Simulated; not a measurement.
Records of electronic-structure calculations.

### Lattice dynamics of TiC (model cell, started as layered BN type)

Symmetry: P6_3/mmc, No. 194, hexagonal system. The conventional cell has a = 3.615 Å, b = 3.615 Å, c = 4.287 Å, α = 90.00°, β = 90.00°, γ = 120.00°. Ti has 5 C at 2.09 to 2.14 Å nearest. C has 5 Ti at 2.09 to 2.14 Å nearest. Farther neighbours are not listed.

```xyz
4
Lattice="3.6149 0.0000 0.0000 -1.8074 3.1306 0.0000 0.0000 0.0000 4.2869" Properties=species:S:1:pos:R:3 pbc="T T T"
Ti    0.0000    2.0871    1.0717
Ti    1.8074    1.0435    3.2152
C     1.8074    1.0435    1.0717
C     0.0000    2.0871    3.2152
```

* method: DFT PBE, scalar-relativistic, plane waves, PAW
* program: unnamed code
* settings of one run: cutoff 420 eV, 15×15×12 k-mesh, 3×3×4 q-mesh, Methfessel-Paxton occupations, smearing width 0.2 eV
* cost: 2 runs, 17 min in all on 4 threads of Intel Xeon 6975P-C (Granite Rapids), shared host (the runs of this entry)
* notes: The structure was built from a prototype and need not be the compound’s stable phase. The program’s warnings: phonon interpolation lacks quadrupole term. With no gap, or one that is small against the smearing, the frequencies hang on the k mesh and the smearing, most of all near Kohn anomalies. The starting cell was built on a prototype and not taken from a measurement, so the phase need not exist. These are harmonic frequencies at zero temperature: anharmonic shifts, linewidths and thermal expansion are left out.
* space group (within 0.01 Å): P6_3/mmc
* volume per atom: 12.1 Å³
* electronic character: no gap on this mesh
* highest optical mode at the zone centre (no LO-TO term): 590 cm⁻¹
* lowest optical zone-centre mode: 292 cm⁻¹
* lowest mode on the q mesh (acoustic modes at Γ apart): 85.0 cm⁻¹
* highest frequency on the path or at a solved wavevector: 696 cm⁻¹
* zero-point energy per atom: 80.0 meV
* heat capacity at 300 K: 17.4 J/(mol atoms K)
* vibrational entropy at 300 K: 13.7 J/(mol atoms K)
* Debye temperature (second moment): 858 K
* imaginary modes on the 3×3×4 q mesh: none

The structure is a minimum as far as tested: no mode is imaginary at the 9 irreducible wavevectors of the 3×3×4 mesh, and the softest away from the acoustic zeros lies at 85 cm⁻¹. The optical modes at Γ span 292 to 590 cm⁻¹.

[Logs are printed without paths, hosts, clocks, repeated set-up lines and the standing remarks that a program may print on its own settings, such as how far it seeks lower states.]

[Hosts, paths, dates, database ids (printed as entryN), source tags and the programs' standing remarks are cut or masked in the printed files.]
